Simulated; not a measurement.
## linear V chain, moments started antiparallel under tension and compression

Wanted: energy, moment and open channels of the linear V chain, moments started antiparallel from 12 % compression to 30 % stretch.

Main program and level: unnamed code; DFT PBE, plane waves, PAW; relaxation of a chain's period, in the first sound run; inputs show where later runs differ.

**1. The structure**

The cell holds 2 atoms: 2 V. Cell: a = 7.500 Å, b = 7.500 Å, c = 5.814 Å, α = 90.0°, β = 90.0°, γ = 90.0°. Vacuum lies along a and b. The structure's axis is c.

**2. Relaxation of atoms and period**

Band widths follow the bond lengths, so the chain is relaxed first. The atoms and the third cell vector are free; the box across stays fixed as vacuum. Moments are seeded so that a magnetic state can form if it lies lower. A Fermi-Dirac smearing is set since the result may be a metal. The pressure printed is a third of the stress's trace over the whole box, vacuum included; only the stress along the axis is relaxed.

The input, input.yaml:

```yaml
crystal:
  lattice:
    - [7.5, 0.0, 0.0]
    - [0.0, 7.5, 0.0]
    - [0.0, 0.0, 5.814]
  atoms:
    - { symbol: V, position: [0.5, 0.5, 0.0], spin: 3.0 }
    - { symbol: V, position: [0.5, 0.5, 0.5], spin: -3.0 }
magnetization:
  spin_polarized: true
kpoints:
  mp_grid: { grid: [1, 1, 14] }
scf:
  occupations: { method: fermi_dirac, width: 0.05 }
hamiltonian:
  xc: pbe
relax:
  cell: { fix: [a, b, alpha, beta, gamma] }
  max_steps: 60
```

Started as:

```bash
> dft run input.yaml --threads 4 --pin off --max-ram 8192MiB --backend cpu --events-out ev --progress --plain --runs-dir out
```

Numbers of over 12 decimals in the logs are rounded to 6 here.

What it wrote:

```text
Engine: dft, aarch64-unknown-linux-gnu
Pseudopotentials: kind: paw
Pseudopotential: V, paw, valence charge 13, recommended cutoff 420 eV (normal), V.paw
Functional definition: PBE
  parameter kappa = 0.804
  parameter beta = 0.066725
  exchange = pbe_x(kappa = kappa, mu = beta*pi^2/3)
  correlation = pbe_c(beta = beta)
Crystal: 2 atoms, lattice volume = 327.038 Å³
Basis set: ecut = 420 eV, 6411 PW (Γ), exchange–correlation on 108×108×80 points (8 copies of the dense FFT grid, shifted against one another)
Bands: 20, of which v1, the nominal top of the filled ones, is band 13 counted from 1 (12 counted from 0)
Symmetry: 16 space group operations
Space group: P4/mmm (ITA 123), of the structure as read, at distance tolerance 6.9e-5 Å
Magnetic group: BNS 123.348 (UNI 1008), of the structure as read, at distance tolerance 6.9e-5 Å
k-points: 8 of 14
Non-local potential: V, projectors of the file, l = 0: 3, l = 1: 2, l = 2: 3, l = 3: 1
PAW form: soft (Blöchl's): semilocal exchange-correlation on the pseudo side does not see the compensation charge
PAW one-centre angular grid: V, 590 points (default); XC on 64 Gauss nodes
Initial density: superposition of atomic densities (neutral atoms: chi_scale 0, normalization atom)
Starting moments: Σ|m| = 6 μB on 2 of 2 sites
Starting magnetic order: antiferromagnet; a translation exchanges its spin sublattices: spin-degenerate at every k-point
Initial wavefunctions: pseudopotential atomic-orbital guess
Functional: x = pbe(κ = 0.804, μ = 0.219515), c = pbe(β = 0.066725)
SCF iter   1: F=—  HF=-5814.952703 eV  |F-HF|=—  |Δ(HF+E_count)|=         —  Δρ=1.67e-2 (↑1.67e-2 ↓1.67e-2)  dr2=3.84e0  dr2_m=2.35e-1  M=0.000 μB ∫|m|=6.682 μB  β_m=0.30  ethr=3.10e-3  ⟨swp⟩=5.6  Hψ=725  notcnv=0
Mixer restart at iter 1: flushing history
preconditioner: auto → LDOS  [metal: Δε(μ)=0.016 eV  Ē_g=2.091 eV  σ=0.050 eV  W_gap=0.08  n_scr=30 (ndim 8)  ℏωp=6.5 eV  f_vac=0.594  D(μ)=29.31/eV (n_scr^D=354)]
spin=Collinear: LDOS preconditioning applied to the charge; magnetization (m = ρ↑ − ρ↓) channel mixes plain (no charge-response kernel on spin).
SCF iter   2: F=—  HF=-5815.377598 eV  |F-HF|=—  |Δ(HF+E_count)|=   4.25e-1  Δρ=1.04e-2 (↑1.04e-2 ↓1.04e-2)  dr2=1.74e0  dr2_m=9.65e-2  M=0.000 μB ∫|m|=6.723 μB  β_m=0.56  ethr=3.10e-3  ⟨swp⟩=2.4  Hψ=313  notcnv=0  defer=5
SCF iter   3: F=—  HF=-5816.151497 eV  |F-HF|=—  |Δ(HF+E_count)|=   7.74e-1  Δρ=6.49e-3 (↑6.49e-3 ↓6.49e-3)  dr2=1.27e-1  dr2_m=6.12e-2  M=0.000 μB ∫|m|=6.925 μB  β_m=0.78  ethr=3.10e-3  ⟨swp⟩=3.8  Hψ=424  notcnv=0  defer=9
SCF iter   4: F=—  HF=-5816.379120 eV  |F-HF|=—  |Δ(HF+E_count)|=         —  Δρ=3.08e-3 (↑3.08e-3 ↓3.08e-3)  dr2=4.24e-2  dr2_m=1.28e-2  M=0.000 μB ∫|m|=6.989 μB  β_m=0.78  ethr=4.87e-4  ⟨swp⟩=3.2  Hψ=320  notcnv=0  defer=9
Mixer restart at iter 4: flushing history
SCF iter   5: F=—  HF=-5816.399677 eV  |F-HF|=—  |Δ(HF+E_count)|=   2.06e-2  Δρ=1.66e-3 (↑1.66e-3 ↓1.66e-3)  dr2=9.45e-3  dr2_m=4.04e-3  M=0.000 μB ∫|m|=7.068 μB  β_m=0.89  ethr=1.63e-4  ⟨swp⟩=2.5  Hψ=307  notcnv=0  defer=9
SCF iter   6: F=—  HF=-5816.420308 eV  |F-HF|=—  |Δ(HF+E_count)|=   2.06e-2  Δρ=9.96e-4 (↑9.96e-4 ↓9.96e-4)  dr2=4.01e-3  dr2_m=1.34e-3  M=0.000 μB ∫|m|=7.070 μB  β_m=0.94  ethr=3.64e-5  ⟨swp⟩=2.2  Hψ=324  notcnv=0  defer=10
SCF iter   7: F=—  HF=-5816.426495 eV  |F-HF|=—  |Δ(HF+E_count)|=   6.19e-3  Δρ=2.50e-4 (↑2.50e-4 ↓2.50e-4)  dr2=3.98e-4  dr2_m=7.19e-5  M=0.000 μB ∫|m|=7.109 μB  β_m=0.91  ethr=1.54e-5  ⟨swp⟩=2.0  Hψ=302  notcnv=0  defer=10
SCF iter   8: F=—  HF=-5816.426731 eV  |F-HF|=—  |Δ(HF+E_count)|=   2.36e-4  Δρ=7.63e-5 (↑7.63e-5 ↓7.63e-5)  dr2=1.67e-5  dr2_m=8.52e-6  M=0.000 μB ∫|m|=7.104 μB  β_m=0.96  ethr=1.53e-6  ⟨swp⟩=2.0  Hψ=304  notcnv=0  defer=10
SCF iter   9: F=—  HF=-5816.426764 eV  |F-HF|=—  |Δ(HF+E_count)|=   3.30e-5  Δρ=3.97e-5 (↑3.97e-5 ↓3.97e-5)  dr2=9.23e-6  dr2_m=1.77e-6  M=0.000 μB ∫|m|=7.101 μB  β_m=0.91  ethr=6.43e-8  ⟨swp⟩=2.0  Hψ=260  notcnv=0  defer=10
SCF iter  10: F=—  HF=-5816.426767 eV  |F-HF|=—  |Δ(HF+E_count)|=   3.45e-6  Δρ=7.91e-6 (↑7.91e-6 ↓7.91e-6)  dr2=3.86e-7  dr2_m=3.52e-8  M=0.000 μB ∫|m|=7.102 μB  β_m=0.95  ethr=3.55e-8  ⟨swp⟩=2.1  Hψ=234  notcnv=0  defer=10
SCF iter  11: F=—  HF=-5816.426768 eV  |F-HF|=—  |Δ(HF+E_count)|=   6.81e-7  Δρ=1.82e-6 (↑1.82e-6 ↓1.82e-6)  dr2=9.09e-9  dr2_m=3.20e-9  M=0.000 μB ∫|m|=7.102 μB  β_m=0.98  ethr=1.49e-9  ⟨swp⟩=2.5  Hψ=232  notcnv=0  defer=10
SCF iter  12: F=-5816.426768 eV  HF=-5816.426768 eV  |F-HF|=2.76e-8  |Δ(HF+E_count)|=   4.38e-8  Δρ=1.43e-6 (↑1.43e-6 ↓1.43e-6)  dr2=6.64e-9  dr2_m=2.87e-9  M=0.000 μB ∫|m|=7.102 μB  ethr=3.50e-11  ⟨swp⟩=1.6  Hψ=457  notcnv=0
SCF 1 converged in 12 iterations: F = -5816.426768 eV  dr2 = 6.64e-9
  greatest PAW one-centre occupation: 0.999 electrons in one spin orbital (limit 2), on the V atom at site 1 (counted from 0), in its partial waves of l = 0
relax step   1: F+E_penalty+E_count = -5816.42676806 eV  Δ(F+E_penalty+E_count) = +0.000e0 eV  max|allowed force component| = 0.000e0 eV/Å  Δτ_max = 0.0000 Å  P = -0.827 GPa  Ω = 327.038 Å³  fix = [a, b, alpha, beta, gamma]  reactions: a -0.275, b -0.275 GPa  (12 SCF iters, dr2 threshold 1.00e-7 eV, accepted)
Crystal: 2 atoms, lattice volume = 315.079 Å³
Basis set: ecut = 420 eV, 6195 PW (Γ), exchange–correlation on 108×108×80 points (8 copies of the dense FFT grid, shifted against one another)
Initial density: handed on by an earlier stage of this run
Starting moments: Σ|m| = 6 μB on 2 of 2 sites; this step starts from the density that it was given
Initial wavefunctions: those handed on with the density
iter 1 solved again at ethr=5.98e-5 eV; its pass at ethr=3.10e-3 eV (dr2=1.56e-2 eV) is discarded
SCF iter   1: F=—  HF=-5816.574890 eV  |F-HF|=—  |Δ(HF+E_count)|=         —  Δρ=2.56e-3 (↑2.56e-3 ↓2.56e-3)  dr2=1.67e-2  dr2_m=1.48e-2  M=0.000 μB ∫|m|=6.855 μB  β_m=0.30  ethr=5.98e-5  ⟨swp⟩=1.0  Hψ=928  notcnv=0
preconditioner: auto → Resta (q_TF=auto, 1.800 Å⁻¹)  ε∞=9.6  [insulator: Δε(μ)=0.126 eV  Ē_g=2.256 eV  σ=0.050 eV  W_gap=0.56  n_scr=30 (ndim 8)  ℏωp=6.6 eV  f_vac=0.625  D(μ)=4.95/eV (n_scr^D=30)  ε∞_Penn≈9.6  vacuum switching on, ρ_ref=3.7e-4 e/Å³]
spin=Collinear: Resta preconditioning applied to the charge; magnetization (m = ρ↑ − ρ↓) channel mixes plain (no charge-response kernel on spin).
SCF iter   2: F=—  HF=-5816.570602 eV  |F-HF|=—  |Δ(HF+E_count)|=   4.29e-3  Δρ=1.64e-3 (↑1.64e-3 ↓1.64e-3)  dr2=8.05e-3  dr2_m=5.95e-3  M=0.000 μB ∫|m|=6.863 μB  β_m=0.56  ethr=5.98e-5  ⟨swp⟩=2.0  Hψ=196  notcnv=0
[...]
SCF 3 converged in 10 iterations: F = -5816.753374 eV  dr2 = 2.80e-9
relax step   3: F+E_penalty+E_count = -5816.75337390 eV  Δ(F+E_penalty+E_count) = -1.837e-1 eV  max|allowed force component| = 0.000e0 eV/Å  Δτ_max = 0.0000 Å  P = -0.793 GPa  Ω = 299.136 Å³  energy of the carried Pulay correction = +9.117e-4 eV  fix = [a, b, alpha, beta, gamma]  reactions: a -0.297, b -0.297 GPa  (10 SCF iters, dr2 threshold 2.00e-7 eV, accepted)
[...]
relax step   4: F+E_penalty+E_count = -5816.92142504 eV  Δ(F+E_penalty+E_count) = -1.681e-1 eV  max|allowed force component| = 0.000e0 eV/Å  Δτ_max = 0.0000 Å  P = -0.722 GPa  Ω = 283.193 Å³  energy of the carried Pulay correction = +1.480e-3 eV  fix = [a, b, alpha, beta, gamma]  reactions: a -0.311, b -0.311 GPa  (9 SCF iters, dr2 threshold 2.00e-7 eV, accepted)
[...]
relax step   5: F+E_penalty+E_count = -5817.05821736 eV  Δ(F+E_penalty+E_count) = -1.368e-1 eV  max|allowed force component| = 0.000e0 eV/Å  Δτ_max = 0.0000 Å  P = -0.583 GPa  Ω = 266.841 Å³  energy of the carried Pulay correction = +2.103e-3 eV  fix = [a, b, alpha, beta, gamma]  reactions: a -0.322, b -0.322 GPa  (8 SCF iters, dr2 threshold 2.00e-7 eV, accepted)
[...]
relax step   6: F+E_penalty+E_count = -5817.12860303 eV  Δ(F+E_penalty+E_count) = -7.039e-2 eV  max|allowed force component| = 0.000e0 eV/Å  Δτ_max = 0.0000 Å  P = -0.270 GPa  Ω = 250.490 Å³  energy of the carried Pulay correction = +2.769e-3 eV  fix = [a, b, alpha, beta, gamma]  reactions: a -0.333, b -0.333 GPa  (9 SCF iters, dr2 threshold 2.00e-7 eV, accepted)
[...]
relax step   7: F+E_penalty+E_count = -5817.12951804 eV  Δ(F+E_penalty+E_count) = -9.150e-4 eV  max|allowed force component| = 0.000e0 eV/Å  Δτ_max = 0.0000 Å  P = -0.228 GPa  Ω = 248.786 Å³  energy of the carried Pulay correction = +2.841e-3 eV  fix = [a, b, alpha, beta, gamma]  reactions: a -0.334, b -0.334 GPa  (8 SCF iters, dr2 threshold 5.20e-8 eV, accepted)
Basis set: ecut = 420 eV, 4935 PW (Γ), exchange–correlation on 108×108×60 points (8 copies of the dense FFT grid, shifted against one another)
Initial wavefunctions: pseudopotential atomic-orbital guess (no wavefunctions were taken with the density)
iter 1 solved again at ethr=1.64e-7 eV; its pass at ethr=3.10e-3 eV (dr2=4.28e-5 eV) is discarded
SCF iter   1: F=—  HF=-5817.127565 eV  |F-HF|=—  |Δ(HF+E_count)|=         —  Δρ=7.81e-5 (↑7.81e-5 ↓7.81e-5)  dr2=1.05e-5  dr2_m=2.34e-6  M=0.000 μB ∫|m|=4.772 μB  β_m=0.65  ethr=1.64e-7  ⟨swp⟩=3.4  Hψ=1156  notcnv=0
preconditioner: auto → LDOS  [metal: Δε(μ)=0.039 eV  Ē_g=2.666 eV  σ=0.050 eV  W_gap=0.18  n_scr=8 (ndim 8)  ℏωp=7.4 eV  f_vac=0.636  D(μ)=5.27/eV (n_scr^D=38)]
spin=Collinear: LDOS preconditioning applied to the charge; magnetization (m = ρ↑ − ρ↓) channel mixes plain (no charge-response kernel on spin).
SCF iter   2: F=—  HF=-5817.127511 eV  |F-HF|=—  |Δ(HF+E_count)|=   5.41e-5  Δρ=8.05e-5 (↑8.05e-5 ↓8.05e-5)  dr2=5.20e-5  dr2_m=3.78e-6  M=0.000 μB ∫|m|=4.770 μB  β_m=0.37  ethr=4.05e-8  ⟨swp⟩=2.0  Hψ=291  notcnv=0
SCF iter   3: F=—  HF=-5817.127502 eV  |F-HF|=—  |Δ(HF+E_count)|=   8.53e-6  Δρ=5.31e-5 (↑5.31e-5 ↓5.31e-5)  dr2=2.04e-5  dr2_m=1.32e-6  M=0.000 μB ∫|m|=4.771 μB  β_m=0.62  ethr=4.05e-8  ⟨swp⟩=3.0  Hψ=289  notcnv=0
SCF iter   4: F=—  HF=-5817.127495 eV  |F-HF|=—  |Δ(HF+E_count)|=   7.07e-6  Δρ=1.40e-5 (↑1.40e-5 ↓1.40e-5)  dr2=1.03e-6  dr2_m=1.23e-7  M=0.000 μB ∫|m|=4.772 μB  β_m=0.81  ethr=4.05e-8  ⟨swp⟩=2.0  Hψ=199  notcnv=0
SCF iter   5: F=—  HF=-5817.127500 eV  |F-HF|=—  |Δ(HF+E_count)|=   5.24e-6  Δρ=3.81e-6 (↑3.81e-6 ↓3.81e-6)  dr2=2.06e-7  dr2_m=1.52e-9  M=0.000 μB ∫|m|=4.772 μB  β_m=0.74  ethr=3.96e-9  ⟨swp⟩=2.0  Hψ=229  notcnv=0
SCF iter   6: F=—  HF=-5817.127501 eV  |F-HF|=—  |Δ(HF+E_count)|=   6.16e-7  Δρ=9.88e-7 (↑9.88e-7 ↓9.88e-7)  dr2=1.69e-9  dr2_m=1.80e-9  M=0.000 μB ∫|m|=4.772 μB  β_m=0.82  ethr=7.93e-10  ⟨swp⟩=2.0  Hψ=203  notcnv=0
SCF iter   7: F=—  HF=-5817.127502 eV  |F-HF|=—  |Δ(HF+E_count)|=   4.73e-7  Δρ=2.21e-7 (↑2.21e-7 ↓2.21e-7)  dr2=4.70e-10  dr2_m=2.82e-11  M=0.000 μB ∫|m|=4.772 μB  β_m=0.80  ethr=6.51e-12  ⟨swp⟩=3.0  Hψ=280  notcnv=0
SCF iter   8: F=—  HF=-5817.127501 eV  |F-HF|=—  |Δ(HF+E_count)|=   7.06e-8  Δρ=4.36e-8 (↑4.36e-8 ↓4.36e-8)  dr2=1.03e-11  dr2_m=1.56e-12  M=0.000 μB ∫|m|=4.772 μB  β_m=0.80  ethr=1.81e-12  ⟨swp⟩=2.0  Hψ=205  notcnv=0
SCF iter   9: F=-5817.127501 eV  HF=-5817.127501 eV  |F-HF|=2.73e-12  |Δ(HF+E_count)|=   1.89e-8  Δρ=9.66e-9 (↑9.66e-9 ↓9.66e-9)  dr2=3.06e-13  dr2_m=9.13e-14  M=0.000 μB ∫|m|=4.772 μB  ethr=1.00e-12  ⟨swp⟩=4.0  Hψ=589  notcnv=0
SCF 8 converged in 9 iterations: F = -5817.127501 eV  dr2 = 3.06e-13
relax step   8: F+E_penalty+E_count = -5817.12750144 eV  Δ(F+E_penalty+E_count) = +2.017e-3 eV  max|allowed force component| = 0.000e0 eV/Å  Δτ_max = 0.0000 Å  P = -0.230 GPa  Ω = 248.786 Å³  fix = [a, b, alpha, beta, gamma]  reactions: a -0.334, b -0.334 GPa  stress off target by 2.01e-2 GPa on what of the cell is left free  SCF on the basis re-selected at this cell (its energy is not comparable with the rows above)  (9 SCF iters)
basis re-selected at this cell: Δ(F+E_penalty+E_count) = +2.017e-3 eV, ΔP = -0.002 GPa vs the last step (what re-selecting the basis moved, of the pressure what is left beyond the Pulay correction that the steps carried, after the strain that the cell walked since its last selection, with what the two solves' SCF thresholds leave and, on support functions, any second-order correction that the steps lacked; it is no measure of the basis error at this ecutwfc). The dense FFT grid was sized anew with the basis: this SCF ran on 54×54×30 points, the steps before it on 54×54×40, so part of this shift can come from that change (see relax.cell in the input reference). [rest of the remark cut]
SCF converged after 9 iterations
Magnetization: 0.0000 μB (13.0000 up, 13.0000 down)
Absolute magnetization: 4.7725 μB (∫|ρ↑−ρ↓|, with the PAW one-centre terms)
Spin contamination: 1.8547 ħ² per cell (⟨S²⟩ above its minimum at these occupations)
Per-site moments (μB) at R_I (Å): [(1.742329, 0.912217), (-1.742329, 0.912217)]
Free energy (F): -5817.127501 eV
Harris-Foulkes:  -5817.127501 eV  (|F-HF|=2.73e-12)
Internal energy: -5817.087127 eV  (E = F + TS)
E sigma→0 (E₀):  -5817.107314 eV
Entropy (-TS):   -0.040375 eV (-20.187 meV/atom)
Fermi energy:    -1.468236 eV
--- Per-component energies (eV) ---
  E_band       = -748.583821
  E_kinetic    = 669.570692
  E_local      = -6333.272024  (includes V_loc(G=0)·N_el)
  E_nonlocal   = -72.497608
  E_hartree    = 2860.249848
  E_xc         = -252.712144
  E_vxc        = -319.495037  (∫ρ·V_xc dr)
  E_paw        = -2236.801918  (= ΣΔE_a)
  E_vpaw       = -413.390075  (= ΣTr[D̂ρ^β])
  E_aug_tail   = 0.000556  (compensation charges beyond the density's cutoff)
  E_ewald      = -451.624530
  E_smearing   = -0.040375  (= −TS)
  E_closure    = 0.000000  (closes the sum)
  Σ components = -5817.127501   (vs F -5817.127501, Δ=0.00e0)
--- Forces (eV/Å), atoms counted from 1 ---
  atom   1  V      0.00000000     0.00000000     0.00000000
  atom   2  V      0.00000000     0.00000000     0.00000000
  max |Σ_I F_I| component: 2.02e-28 eV/Å
--- Stress (GPa, compression-positive) ---
       -0.334434       0.000000       0.000000
        0.000000      -0.334434       0.000000
        0.000000       0.000000      -0.020130
  P = ⅓ Tr σ = -0.2297 GPa (-2.297 kbar)
--- Relaxed structure (7 steps of the walk, 7 accepted, 1 SCFs on fresh bases) ---
  F+E_penalty+E_count = -5817.12750144 eV   max|allowed force component| = 0.000e0 eV/Å   (the final SCF, on the basis selected at the relaxed cell)
  cell:  # Å, volume = 248.7863 Å³
    - [7.5, 0.0, 0.0]
    - [0.0, 7.5, 0.0]
    - [0.0, 0.0, 4.422868]
  atoms:
    - { symbol: V, position: [0.5, 0.5, 0.0] }
    - { symbol: V, position: [0.5, 0.5, 0.5] }
```

Elapsed: 33 s, on 4 threads of Arm Neoverse V1, shared host; peak memory 0.6 GiB; 48 s of CPU time.

Relaxation path:

| step | energy less that of the first step (eV) | largest force component (eV/Å) | pressure (GPa) | volume (Å³) |
| --- | --- | --- | --- | --- |
| 1 | 0.0000 | 0.0000 | -0.83 | 327.04 |
| 2 | -0.1429 | 0.0000 | -0.82 | 315.08 |
| 3 | -0.3266 | 0.0000 | -0.79 | 299.14 |
| 4 | -0.4947 | 0.0000 | -0.72 | 283.19 |
| 5 | -0.6314 | 0.0000 | -0.58 | 266.84 |
| 6 | -0.7018 | 0.0000 | -0.27 | 250.49 |
| 7 | -0.7027 | 0.0000 | -0.23 | 248.79 |
| 8* | -0.7007 | 0.0000 | -0.23 | 248.79 |

Relaxation steps marked * repeat the geometry before them on a plane-wave basis chosen anew for their cell, so energy and pressure can jump there.

The run keeps the 16 symmetry operations that it works with, so distortions that break them were not tested.

| cell as run | before | after | change |
| --- | --- | --- | --- |
| c (Å) | 5.814 | 4.423 | -23.9 % |

The relaxed structure:

```xyz
2
Lattice="7.5000 0.0000 0.0000 0.0000 7.5000 0.0000 0.0000 0.0000 4.4229" Properties=species:S:1:pos:R:3
V     3.7500    3.7500    0.0000
V     3.7500    3.7500    2.2114
```

Numbers from this step:

| Property | Result |
| --- | --- |
| energy at zero smearing | -5817.1073 eV |
| absolute moment | 4.773 μB |
| cell length along the wire | 4.423 Å |

Site moment by atom:

| atom | site moment (μB) |
| --- | --- |
| V1 | 1.74 |
| V2 | -1.74 |

The cell's length comes to 4.423 Å with an absolute moment of 4.77 μB a cell. That is -24 % against the start, more than a small adjustment.

The cell shrank by 23.9 % in its periodic edges.

(Continued in part 2 of 3.)

[Logs are printed without paths, hosts, clocks, repeated set-up lines and the standing remarks that a program may print on its own settings, such as how far it seeks lower states.]

[Hosts, paths, dates, database ids (printed as entryN), source tags and the programs' standing remarks are cut or masked in the printed files.]
